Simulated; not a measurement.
# SiC/HfB2: a contact from a semiconductor to a metal, part 2 of 5

Is SiC/HfB2 a contact for electrons or for holes? The semiconductor is SiC zinc blende(111), undoped, with its far face capped by hydrogen, and the metal is HfB2 AlB2(0001), with SiC wurtzite(0001) between them (whole bilayers). After relaxation the nearest pair at the metal is B–Si at 2.69 Å, at a slant, too long for a bond. The common net has a side of 3.094 Å, which strains the semiconductor by -0.1 %, the layer between by +0.1 % and the metal by -1.8 %, against typed lattice constants near PBE's. The first steps treat the bulk crystals alone.

PBE DFT, plane waves, PAW files (the session's first sound run).

So far. Step 2 (The strained electrode, 6 atoms, electrode SiC zinc …): Little changed from the start: no atom moved by 0.005 Å and no cell edge by 0.1 %.

## (3) The strained electrode, 3 atoms, electrode HfB2 AlB2(0001)

System of this step: HfB2. Symmetry: P6/mmm, No. 191, hexagonal system. Conventional cell: a = 3.094 Å, b = 3.094 Å, c = 3.533 Å, α = 90.00°, β = 90.00°, γ = 120.00°. Nearest to Hf lie 12 B at 2.51 Å. Nearest to B lie 3 B at 1.79 Å and 6 Hf at 2.51 Å. Farther neighbours are not listed.

The electrode is held to the junction's net and relaxed along the normal; its spacing is used for the ideal lead layers.

The input, input.yaml:

```yaml
crystal:
  lattice:
    - [3.094, 0.0, 0.0]
    - [-1.547, 2.6794825993, 0.0]
    - [0.0, 0.0, 3.5334311111]
  atoms:
    - { symbol: Hf, position: [0.0, 0.0, 0.0] }
    - { symbol: B, position: [0.3333333333, 0.6666666667, 0.5] }
    - { symbol: B, position: [0.6666666667, 0.3333333333, 0.5] }
kpoints:
  mp_grid: { grid: [12, 12, 9] }
scf:
  occupations: { method: fermi_dirac, width: 0.1 }
  max_iter: 150
hamiltonian:
  xc: pbe
relax:
  f_tol: 0.01
  max_steps: 40
  cell: { fix: [a, b, angles] }
```

Command:

```sh
$ dft run input.yaml --threads 4 --pin off --max-ram 10240MiB --backend cpu --events-out ev --progress --plain --runs-dir out
```

Numbers of over 12 decimals in the logs are rounded to 6 here.

Output:

```text
[...]
Crystal: 3 atoms, lattice volume = 29.293 Å³
Basis set: ecut = 420 eV, 563 PW (Γ), exchange–correlation on 48×48×48 points (8 copies of the dense FFT grid, shifted against one another)
Bands: 20, of which v1, the nominal top of the filled ones, is band 16 counted from 1 (15 counted from 0)
Symmetry: 24 space group operations
[...]
k-points: 95 of 1296
[...]
SCF iter   1: F=—  HF=-16036.190708 eV  |F-HF|=—  |Δ(HF+E_count)|=         —  Δρ=1.68e-3  dr2=8.25e-4  ethr=1.77e-3  ⟨swp⟩=4.1  Hψ=7430  notcnv=0
[...]
SCF iter   6: F=-16036.190433 eV  HF=-16036.190433 eV  |F-HF|=1.23e-9  |Δ(HF+E_count)|=   8.17e-9  Δρ=2.84e-6  dr2=1.95e-9  ethr=1.27e-10  ⟨swp⟩=2.8  Hψ=7171  notcnv=0
SCF 1 converged in 6 iterations: F = -16036.190433 eV  dr2 = 1.95e-9
[...]
relax step   1: F+E_penalty+E_count = -16036.19043339 eV  Δ(F+E_penalty+E_count) = +0.000e0 eV  max|allowed force component| = 1.110e-16 eV/Å  Δτ_max = 0.0000 Å  P = +5.840 GPa  Ω = 29.293 Å³  fix = [a, b, alpha, beta, gamma]  reactions: a +9.767, b +9.767 GPa  (6 SCF iters, dr2 threshold 1.00e-7 eV, accepted)
Crystal: 3 atoms, lattice volume = 29.082 Å³
[...]
SCF iter   5: F=-16036.191095 eV  HF=-16036.191095 eV  |F-HF|=5.39e-9  |Δ(HF+E_count)|=   7.42e-8  Δρ=1.18e-5  dr2=9.92e-9  ethr=9.37e-10  ⟨swp⟩=4.2  Hψ=6852  notcnv=0
SCF 2 converged in 5 iterations: F = -16036.191095 eV  dr2 = 9.92e-9
relax step   2: F+E_penalty+E_count = -16036.19109483 eV  Δ(F+E_penalty+E_count) = -6.614e-4 eV  max|allowed force component| = 4.441e-16 eV/Å  Δτ_max = 0.0000 Å  P = +7.628 GPa  Ω = 29.082 Å³  energy of the carried Pulay correction = +2.408e-4 eV  fix = [a, b, alpha, beta, gamma]  reactions: a +10.741, b +10.741 GPa  (5 SCF iters, dr2 threshold 3.00e-7 eV, accepted)
Crystal: 3 atoms, lattice volume = 29.169 Å³
[...]
SCF iter   4: F=-16036.191369 eV  HF=-16036.191369 eV  |F-HF|=5.30e-8  |Δ(HF+E_count)|=   5.37e-8  Δρ=2.31e-5  dr2=7.69e-8  ethr=9.37e-10  ⟨swp⟩=4.2  Hψ=6895  notcnv=0
SCF 3 converged in 4 iterations: F = -16036.191369 eV  dr2 = 7.69e-8
relax step   3: F+E_penalty+E_count = -16036.19136901 eV  Δ(F+E_penalty+E_count) = -2.742e-4 eV  max|allowed force component| = 2.035e-16 eV/Å  Δτ_max = 0.0000 Å  P = +6.884 GPa  Ω = 29.169 Å³  energy of the carried Pulay correction = +1.417e-4 eV  fix = [a, b, alpha, beta, gamma]  reactions: a +10.335, b +10.335 GPa  (4 SCF iters, dr2 threshold 3.00e-7 eV, accepted)
[...]
SCF iter   6: F=-16036.191246 eV  HF=-16036.191246 eV  |F-HF|=3.64e-12  |Δ(HF+E_count)|=  1.82e-11  Δρ=8.48e-8  dr2=1.81e-12  ethr=1.00e-12  ⟨swp⟩=5.1  Hψ=8236  notcnv=0
SCF 4 converged in 6 iterations: F = -16036.191246 eV  dr2 = 1.81e-12
relax step   4: F+E_penalty+E_count = -16036.19124605 eV  Δ(F+E_penalty+E_count) = +1.230e-4 eV  max|allowed force component| = 2.035e-16 eV/Å  Δτ_max = 0.0000 Å  P = +6.878 GPa  Ω = 29.169 Å³  fix = [a, b, alpha, beta, gamma]  reactions: a +10.332, b +10.332 GPa  stress off target by 2.95e-2 GPa on what of the cell is left free  SCF on the basis re-selected at this cell (its energy is not comparable with the rows above)  (6 SCF iters)
[...]
SCF converged after 6 iterations
Free energy (F): -16036.191246 eV
[...]
Internal energy: -16036.183677 eV  (E = F + TS)
E sigma→0 (E₀):  -16036.187461 eV
Entropy (-TS):   -0.007569 eV (-2.523 meV/atom)
Fermi energy:    20.969909 eV
[...]
--- Stress (GPa, compression-positive) ---
       10.332303       0.000000      -0.000000
        0.000000      10.332303       0.000000
       -0.000000       0.000000      -0.029516
  P = ⅓ Tr σ = 6.8784 GPa (68.784 kbar)
--- Relaxed structure (3 steps of the walk, 3 accepted, 1 SCFs on fresh bases) ---
[...]
cell:  # Å, volume = 29.1686 Å³
    - [3.094000, 0, 0]
    - [-1.547000, 2.679483, 0]
    - [0, 0, 3.518387]
  atoms:
    - { symbol: Hf, position: [0, 0, 0.0] }
    - { symbol: B, position: [0.333333, 0.666667, 0.5] }
    - { symbol: B, position: [0.666667, 0.333333, 0.5] }
```

Run time: 3.2 s. Hardware: 4 threads of Arm Neoverse V1, shared host; peak memory 0.37 GiB.

Relaxation path:

```csv
step,energy less that of the first step (eV),largest force component (eV/Å),pressure (GPa),volume (Å³)
1,0.0000,0.0000,5.84,29.29
2,-0.0007,0.0000,7.63,29.08
3,-0.0009,0.0000,6.88,29.17
4*,-0.0008,0.0000,6.88,29.17
```

Relaxation steps marked * repeat the geometry before them on a plane-wave basis chosen anew for their cell, so energy and pressure can jump there.

The run keeps the 24 symmetry operations that it works with, so distortions that break them were not tested.

```csv
"conventional cell, symmetrised",before,after,change
a (Å),3.094,3.094,-0.0 %
b (Å),3.094,3.094,-0.0 %
c (Å),3.533,3.518,-0.4 %
volume (Å³/atom),9.76,9.72,-0.4 %
```

Final coordinates:

```
Hf B
1.0
     3.09400    0.00000    0.00000
    -1.54700    2.67948    0.00000
     0.00000    0.00000    3.51839
Hf B
1 2
Direct
  0.00000 0.00000 0.00000
  0.33333 0.66667 0.50000
  0.66667 0.33333 0.50000
```

Numbers from this step:

```yaml
free_energy: -16036.1912 eV
fermi_energy: 20.97 eV
pressure: 6.878 GPa
```

The cell shrank by 0.4 % in volume.

## (4) Relaxation

System of this step: SiC/HfB2. The cell holds 23 atoms: 7 C, 7 Si, 6 B, 2 Hf and 1 H. Its edges and angles: a = 3.094 Å, b = 3.094 Å, c = 40.002 Å, α = 90.0°, β = 90.0°, γ = 120.0°. Vacuum lies along c.

The bonds at the contact set its dipole, and with it the barrier heights, so the interface is relaxed first in a short slab. The dipole correction removes the field between the unlike outer faces.

The input, input.yaml:

```yaml
crystal:
  lattice:
    - [3.094, 0.0, 0.0]
    - [-1.547, 2.6794825993, 0.0]
    - [0.0, 0.0, 40.0018249478]
  atoms:
    - { symbol: C, position: [0.0, 0.0, 0.1999908757] }
    - { symbol: Si, position: [0.33333333, 0.66666667, 0.2158062904] }
    - { symbol: C, position: [0.33333333, 0.66666667, 0.2632525347] }
    - { symbol: Si, position: [0.66666667, 0.33333333, 0.2790679494] }
    - { symbol: C, position: [0.66666667, 0.33333333, 0.3265141937] }
    - { symbol: Si, position: [0.0, 0.0, 0.3423296084] }
    - { symbol: C, position: [0.0, 0.0, 0.3903274186] }
    - { symbol: Si, position: [0.33333333, 0.66666667, 0.4059028309] }
    - { symbol: C, position: [0.33333333, 0.66666667, 0.4536421028] }
    - { symbol: Si, position: [0.0, 0.0, 0.4692175151] }
    - { symbol: C, position: [0.0, 0.0, 0.5169567869] }
    - { symbol: Si, position: [0.33333333, 0.66666667, 0.5325321992] }
    - { symbol: C, position: [0.33333333, 0.66666667, 0.5802714711] }
    - { symbol: Si, position: [0.0, 0.0, 0.5958468834] }
    - { symbol: B, position: [0.33333333, 0.66666667, 0.6233456288] }
    - { symbol: B, position: [0.66666667, 0.33333333, 0.6233456288] }
    - { symbol: Hf, position: [0.0, 0.0, 0.6675115027] }
    - { symbol: B, position: [0.33333333, 0.66666667, 0.7116773766] }
    - { symbol: B, position: [0.66666667, 0.33333333, 0.7116773766] }
    - { symbol: Hf, position: [0.0, 0.0, 0.7558432504] }
    - { symbol: B, position: [0.33333333, 0.66666667, 0.8000091243] }
    - { symbol: B, position: [0.66666667, 0.33333333, 0.8000091243] }
    - { symbol: H, position: [0.0, 0.0, 0.1724921303] }
kpoints:
  mp_grid: { grid: [8, 8, 1] }
scf:
  occupations: { method: fermi_dirac, width: 0.1 }
  max_iter: 150
hamiltonian:
  xc: pbe
efield:
  axis: 3
  dipole_correction: true
relax:
  f_tol: 0.04
  max_steps: 60
output:
  forces: true
```

Output:

```text
[...]
Crystal: 23 atoms, lattice volume = 331.628 Å³
Basis set: ecut = 420 eV, 6445 PW (Γ), exchange–correlation on 48×48×540 points (8 copies of the dense FFT grid, shifted against one another)
Bands: 87, of which v1, the nominal top of the filled ones, is band 64 counted from 1 (63 counted from 0)
Symmetry: 6 space group operations
[...]
k-points: 10 of 64 (time reversal used)
[...]
SCF iter   1: F=—  HF=-38603.893975 eV  |F-HF|=—  |Δ(HF+E_count)|=         —  Δρ=6.18e-3  dr2=2.80e0  ethr=1.77e-3  p=-0.151 e·Å  D=-8.25e-2 V/Å  ΔV_dip=3.30 eV  dr2_dipole=9.68e-1  V_vac-E_F(+/−)=6.02/2.71 eV  ⟨swp⟩=9.7  Hψ=5156  notcnv=0  defer=50
efield: sawtooth ramp at fractional position 0.9363 (placed from the atoms, in the widest stretch of the axis that holds none; the zero of the levels goes with the place), width 0.1000; the density the first Hamiltonian is built on has a dipole p = -0.151 e·Å; the dipole correction subtracts the counter field D = -8.25e-2 V/Å, which shifts the + side's vacuum level by +3.30 eV against the − side's; the planar-averaged density in the ramp window peaks in size at 1.0e-4 e/Å³
[...]
SCF iter   2: F=—  HF=-38609.409293 eV  |F-HF|=—  |Δ(HF+E_count)|=    5.52e0  Δρ=3.57e-2  dr2=7.17e2  ethr=1.77e-3  p=-0.174 e·Å  D=-9.49e-2 V/Å  ΔV_dip=3.80 eV  dr2_dipole=5.78e2  V_vac-E_F(+/−)=7.43/3.64 eV  ⟨swp⟩=6.1  Hψ=1658  notcnv=0  defer=120  recentre
[...]
SCF iter  17: F=-38603.721994 eV  HF=-38603.722028 eV  |F-HF|=3.43e-5  |Δ(HF+E_count)|=   2.25e-6  Δρ=8.88e-6  dr2=1.60e-5  ethr=3.15e-8  p=-0.173 e·Å  D=-9.44e-2 V/Å  ΔV_dip=3.78 eV  dr2_dipole=1.85e-5  V_vac-E_F(+/−)=6.23/2.45 eV  ⟨swp⟩=3.1  Hψ=2740  notcnv=0
SCF 1 converged in 17 iterations: F = -38603.721994 eV  dr2 = 1.60e-5
[...]
relax step   1: F+E_penalty+E_count = -38603.72199370 eV  Δ(F+E_penalty+E_count) = +0.000e0 eV  max|allowed force component| = 5.096e0 eV/Å  Δτ_max = 0.0000 Å  (17 SCF iters, dr2 threshold 4.00e-5 eV, accepted)
[...]
SCF iter   1: F=—  HF=-38604.929578 eV  |F-HF|=—  |Δ(HF+E_count)|=         —  Δρ=1.07e-2  dr2=2.85e0  ethr=2.25e-3  p=-0.173 e·Å  D=-9.44e-2 V/Å  ΔV_dip=3.78 eV  dr2_dipole=2.36e-1  V_vac-E_F(+/−)=6.17/2.40 eV  ⟨swp⟩=1.0  Hψ=3447  notcnv=0  defer=81
efield: sawtooth ramp at fractional position 0.9363 (handed on by an earlier solve), width 0.1000; the density the first Hamiltonian is built on has a dipole p = -0.173 e·Å; the dipole correction subtracts the counter field D = -9.44e-2 V/Å, which shifts the + side's vacuum level by +3.78 eV against the − side's; the planar-averaged density in the ramp window peaks in size at 2.3e-6 e/Å³
[...]
SCF iter   2: F=—  HF=-38604.832872 eV  |F-HF|=—  |Δ(HF+E_count)|=   9.67e-2  Δρ=7.86e-3  dr2=9.73e-1  ethr=2.24e-3  p=-0.202 e·Å  D=-1.10e-1 V/Å  ΔV_dip=4.40 eV  dr2_dipole=8.34e-2  V_vac-E_F(+/−)=6.11/1.71 eV  ⟨swp⟩=3.8  Hψ=1589  notcnv=0  defer=83
[...]
SCF iter   8: F=-38604.666503 eV  HF=-38604.666511 eV  |F-HF|=7.36e-6  |Δ(HF+E_count)|=   9.52e-6  Δρ=2.96e-5  dr2=8.66e-6  ethr=7.87e-8  p=-0.172 e·Å  D=-9.37e-2 V/Å  ΔV_dip=3.75 eV  dr2_dipole=1.30e-6  V_vac-E_F(+/−)=6.03/2.28 eV  ⟨swp⟩=3.7  Hψ=3366  notcnv=0
SCF 2 converged in 8 iterations: F = -38604.666503 eV  dr2 = 8.66e-6
relax step   2: F+E_penalty+E_count = -38604.66650331 eV  Δ(F+E_penalty+E_count) = -9.445e-1 eV  max|allowed force component| = 2.329e0 eV/Å  Δτ_max = 0.1847 Å  (8 SCF iters, dr2 threshold 1.00e-4 eV, accepted)
[...]
SCF iter   8: F=-38605.299212 eV  HF=-38605.299226 eV  |F-HF|=1.33e-5  |Δ(HF+E_count)|=   8.02e-6  Δρ=5.77e-5  dr2=2.04e-5  ethr=7.87e-8  p=-0.171 e·Å  D=-9.35e-2 V/Å  ΔV_dip=3.74 eV  dr2_dipole=2.39e-6  V_vac-E_F(+/−)=6.00/2.25 eV  ⟨swp⟩=3.3  Hψ=3502  notcnv=0
SCF 3 converged in 8 iterations: F = -38605.299212 eV  dr2 = 2.04e-5
relax step   3: F+E_penalty+E_count = -38605.29921235 eV  Δ(F+E_penalty+E_count) = -6.327e-1 eV  max|allowed force component| = 2.256e0 eV/Å  Δτ_max = 0.1954 Å  (8 SCF iters, dr2 threshold 1.00e-4 eV, accepted)
[...]
relax step   4: F+E_penalty+E_count = -38605.91242690 eV  Δ(F+E_penalty+E_count) = -6.132e-1 eV  max|allowed force component| = 1.901e0 eV/Å  Δτ_max = 0.2000 Å  (8 SCF iters, dr2 threshold 1.00e-4 eV, accepted)
[...]
relax step   5: F+E_penalty+E_count = -38606.44194821 eV  Δ(F+E_penalty+E_count) = -5.295e-1 eV  max|allowed force component| = 8.311e-1 eV/Å  Δτ_max = 0.1942 Å  (7 SCF iters, dr2 threshold 1.00e-4 eV, accepted)
[...]
relax step   6: F+E_penalty+E_count = -38606.66678329 eV  Δ(F+E_penalty+E_count) = -2.248e-1 eV  max|allowed force component| = 5.558e-1 eV/Å  Δτ_max = 0.2000 Å  (13 SCF iters, dr2 threshold 1.00e-4 eV, accepted)
[...]
relax step   7: F+E_penalty+E_count = -38606.68287619 eV  Δ(F+E_penalty+E_count) = -1.609e-2 eV  max|allowed force component| = 3.548e-1 eV/Å  Δτ_max = 0.0920 Å  (9 SCF iters, dr2 threshold 5.90e-5 eV, accepted)
[...]
relax step   8: F+E_penalty+E_count = -38606.69287191 eV  Δ(F+E_penalty+E_count) = -9.996e-3 eV  max|allowed force component| = 2.622e-2 eV/Å  Δτ_max = 0.0262 Å  (7 SCF iters, dr2 threshold 5.13e-5 eV, accepted)
[...]
SCF iter   6: F=-38606.692900 eV  HF=-38606.692900 eV  |F-HF|=6.53e-8  |Δ(HF+E_count)|=   2.79e-8  Δρ=1.92e-6  dr2=6.94e-8  ethr=7.87e-11  p=-0.157 e·Å  D=-8.57e-2 V/Å  ΔV_dip=3.43 eV  dr2_dipole=1.09e-8  V_vac-E_F(+/−)=6.05/2.62 eV  ⟨swp⟩=4.0  Hψ=3656  notcnv=0
[...]
SCF 9 converged in 6 iterations: F = -38606.692900 eV  dr2 = 6.94e-8
relax step   9: F+E_penalty+E_count = -38606.69289988 eV  Δ(F+E_penalty+E_count) = -2.797e-5 eV  max|allowed force component| = 2.585e-2 eV/Å  Δτ_max = 0.0000 Å  (6 SCF iters, accepted)
SCF converged after 6 iterations
Free energy (F): -38606.692900 eV
[...]
Internal energy: -38606.572178 eV  (E = F + TS)
E sigma→0 (E₀):  -38606.632539 eV
Entropy (-TS):   -0.120721 eV (-5.249 meV/atom)
Fermi energy:    7.339549 eV
Dipole field:    D = -0.085766 V/Å  (p = -0.157182 e·Å, saw-weighted, corrected)
Work function:   Φ+ = 6.0519 eV   Φ− = 2.6212 eV
Levels:          The Fermi level and band energies are counted from a zero that moves with the ramp; work functions are not
Vacuum region:   at the solve's end the planar-averaged density reaches 1.39e-5 e/Å³ inside the ramp window [0.9113, 0.0612] (bound 1e-5 e/Å³)
[...]
--- Forces (eV/Å), atoms counted from 1 ---
  atom   1  C      0.00000000    -0.00000000     0.00091760
  atom   2  Si     0.00000000     0.00000000    -0.00161393
  atom   3  C      0.00000000    -0.00000000     0.00621553
  atom   4  Si     0.00000000     0.00000000    -0.00134370
  atom   5  C      0.00000000    -0.00000000     0.01252374
  atom   6  Si     0.00000000     0.00000000     0.00335412
  atom   7  C      0.00000000    -0.00000000     0.00765426
  atom   8  Si     0.00000000     0.00000000    -0.01977647
  atom   9  C     -0.00000000     0.00000000     0.00268147
  atom  10  Si     0.00000000    -0.00000000    -0.00985200
  atom  11  C      0.00000000    -0.00000000     0.02030056
  atom  12  Si     0.00000000     0.00000000    -0.01833346
  atom  13  C      0.00000000     0.00000000     0.01826434
  atom  14  Si     0.00000000    -0.00000000    -0.02107986
  atom  15  B      0.00000000    -0.00000000     0.01099332
  atom  16  B      0.00000000     0.00000000    -0.02584580
  atom  17  Hf     0.00000000    -0.00000000     0.01679928
  atom  18  B     -0.00000000    -0.00000000    -0.00234162
  atom  19  B      0.00000000     0.00000000     0.00224848
  atom  20  Hf     0.00000000    -0.00000000    -0.00071667
  atom  21  B      0.00000000    -0.00000000    -0.00632571
  atom  22  B      0.00000000     0.00000000     0.00566047
  atom  23  H      0.00000000     0.00000000    -0.00017715
  max |Σ_I F_I| component: 2.07e-4 eV/Å
--- Relaxed structure (9 steps of the walk, 9 accepted, 0 SCFs on fresh bases) ---
  F+E_penalty+E_count = -38606.69289988 eV   max|allowed force component| = 2.585e-2 eV/Å
  atoms:
    - { symbol: C, position: [4.51392791314932e-17, -1.514576490378603e-17, 0.192277] }
    - { symbol: Si, position: [0.333333, 0.666667, 0.207199] }
    - { symbol: C, position: [0.333333, 0.666667, 0.254575] }
    - { symbol: Si, position: [0.666667, 0.333333, 0.270429] }
    - { symbol: C, position: [0.666667, 0.333333, 0.317832] }
    - { symbol: Si, position: [4.355061899240437e-17, -1.5145764903786027e-17, 0.333657] }
    - { symbol: C, position: [4.2600331044846954e-17, -1.5145764903786027e-17, 0.381082] }
    - { symbol: Si, position: [0.333333, 0.666667, 0.397036] }
    - { symbol: C, position: [0.333333, 0.666667, 0.444574] }
    - { symbol: Si, position: [4.344590410897648e-17, -1.514576490378602e-17, 0.460482] }
    - { symbol: C, position: [4.309024385639826e-17, -1.5145764903786024e-17, 0.508007] }
    - { symbol: Si, position: [0.333333, 0.666667, 0.523932] }
    - { symbol: C, position: [0.333333, 0.666667, 0.571578] }
    - { symbol: Si, position: [4.674444990828545e-17, -1.5145764903786027e-17, 0.589101] }
    - { symbol: B, position: [0.333333, 0.666667, 0.641120] }
    - { symbol: B, position: [0.666667, 0.333333, 0.639314] }
    - { symbol: Hf, position: [8.511399832595625e-17, -1.5145764903786036e-17, 0.683916] }
    - { symbol: B, position: [0.333333, 0.666667, 0.728040] }
    - { symbol: B, position: [0.666667, 0.333333, 0.728081] }
    - { symbol: Hf, position: [8.568227096936021e-17, -1.5145764903785876e-17, 0.772590] }
    - { symbol: B, position: [0.333333, 0.666667, 0.814071] }
    - { symbol: B, position: [0.666667, 0.333333, 0.814047] }
    - { symbol: H, position: [4.489327976721078e-17, -1.5145764903786024e-17, 0.164630] }
```

Run time: 81 s. Hardware: 4 threads; peak memory 1 GiB.

The steps of the relaxation:

```csv
step,energy less that of the first step (eV),largest force component (eV/Å)
1,0.0000,5.0965
2,-0.9445,2.3293
3,-1.5772,2.2562
4,-2.1904,1.9015
5,-2.7200,0.8311
6,-2.9448,0.5558
7,-2.9609,0.3548
8,-2.9709,0.0262
9,-2.9709,0.0259
```

The run keeps the 6 symmetry operations that it works with, so distortions that break them were not tested.

The atoms that moved most (Å):

```csv
atom,dx,dy,dz,length
B15,0.000,0.000,0.711,0.711
Hf20,0.000,0.000,0.670,0.670
Hf17,0.000,0.000,0.656,0.656
B19,0.000,0.000,0.656,0.656
B18,0.000,0.000,0.655,0.655
B16,0.000,0.000,0.639,0.639
B21,0.000,0.000,0.563,0.563
B22,0.000,0.000,0.562,0.562
```

Final coordinates:

```cif
data_structure
_symmetry_space_group_name_H-M 'P 1'
_symmetry_Int_Tables_number 1
_cell_length_a 3.0940
_cell_length_b 3.0940
_cell_length_c 40.0018
_cell_angle_alpha 90.000
_cell_angle_beta 90.000
_cell_angle_gamma 120.000
_cell_volume 331.63
loop_
_atom_site_label
_atom_site_type_symbol
_atom_site_fract_x
_atom_site_fract_y
_atom_site_fract_z
_atom_site_occupancy
C1 C 0.00000 0.00000 0.19228 1
Si2 Si 0.33333 0.66667 0.20720 1
C3 C 0.33333 0.66667 0.25457 1
Si4 Si 0.66667 0.33333 0.27043 1
C5 C 0.66667 0.33333 0.31783 1
Si6 Si 0.00000 0.00000 0.33366 1
C7 C 0.00000 0.00000 0.38108 1
Si8 Si 0.33333 0.66667 0.39704 1
C9 C 0.33333 0.66667 0.44457 1
Si10 Si 0.00000 0.00000 0.46048 1
C11 C 0.00000 0.00000 0.50801 1
Si12 Si 0.33333 0.66667 0.52393 1
C13 C 0.33333 0.66667 0.57158 1
Si14 Si 0.00000 0.00000 0.58910 1
B15 B 0.33333 0.66667 0.64112 1
B16 B 0.66667 0.33333 0.63931 1
Hf17 Hf 0.00000 0.00000 0.68392 1
B18 B 0.33333 0.66667 0.72804 1
B19 B 0.66667 0.33333 0.72808 1
Hf20 Hf 0.00000 0.00000 0.77259 1
B21 B 0.33333 0.66667 0.81407 1
B22 B 0.66667 0.33333 0.81405 1
H23 H 0.00000 0.00000 0.16463 1
```

Numbers from this step:

* free energy: -38606.6929 eV
* Fermi energy: 7.340 eV

The largest force component on a free atom ends at 0.026 eV/Å. At one or more of this run's solves the program warned of density in the dipole ramp over its bound, where dipole, forces and levels can be off.

(Continued in part 3 of 5.)

[Logs are printed without paths, hosts, clocks, repeated set-up lines and the standing remarks that a program may print on its own settings, such as how far it seeks lower states.]

[Hosts, paths, dates, database ids (printed as entryN), source tags and the programs' standing remarks are cut or masked in the printed files.]
